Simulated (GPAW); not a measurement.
Computed results, one entry a study.

### Cl-SiC-Cl chair monolayer: simulated STM images

The cell holds 4 atoms: 2 Cl, 1 C and 1 Si. Its edges and angles: a = 3.279 Å, b = 3.279 Å, c = 18.438 Å, α = 90.0°, β = 90.0°, γ = 120.0°. Vacuum lies along c.

```
method                                                                              : GPAW, PAW setups; slab in vacuum (and 1 further level or step)
program                                                                             : GPAW 26.7.0
settings of one run                                                                 : mode pw, cutoff 500 eV, PBE, k mesh (12, 12), fermi-dirac smearing, smearing width 0.05 eV, nbands 200, dipole on, probe 4.8 Å, height 3.5 Å, vac 7 Å, STM (-1, 1) V
cost                                                                                : 2 runs, 15 min in all on 1 thread of Arm Neoverse N1, shared host (the runs of this entry)
notes                                                                               : The levels nearest the Fermi level on the mesh lie 2.23 eV apart, so the slab is gapped there: the smearing puts the Fermi level inside the gap, and from either face the ionisation energy is the work function plus 1.1 eV. Both are Kohn-Sham levels on the mesh, and semilocal gaps are too small, so the affinity tends to come out too large and the ionisation energy too small. The relaxation of atoms and cell ran in a fully periodic cell without the dipole layer, so the atoms of this polar layer felt a small spurious field. The layer’s cell and atoms come from the relaxation; spin-orbit coupling and temperature are left out.
work function, upper and lower face (Fermi level placed in the gap by the smearing) : 4.636 and 4.457 eV
ionisation energy from the upper face (highest filled level on the mesh)            : 5.69 eV
electron affinity from the upper face (lowest empty Kohn-Sham level on the mesh)    : 3.46 eV
dipole along the normal                                                             : -0.00920 e Å
```

With plane waves and PBE the ionisation energy from the upper face is 5.69 eV and the Kohn-Sham electron affinity 3.46 eV. The two faces differ by 0.18 eV, the step that the slab's dipole makes (e p/(ε0 A) gives 0.18 eV), so the dipole layer is needed.

[Logs are printed without paths, hosts, clocks, repeated set-up lines and the standing remarks that a program may print on its own settings, such as how far it seeks lower states.]

[Hosts, paths, dates, database ids (printed as entryN), source tags and the programs' standing remarks are cut or masked in the printed files.]
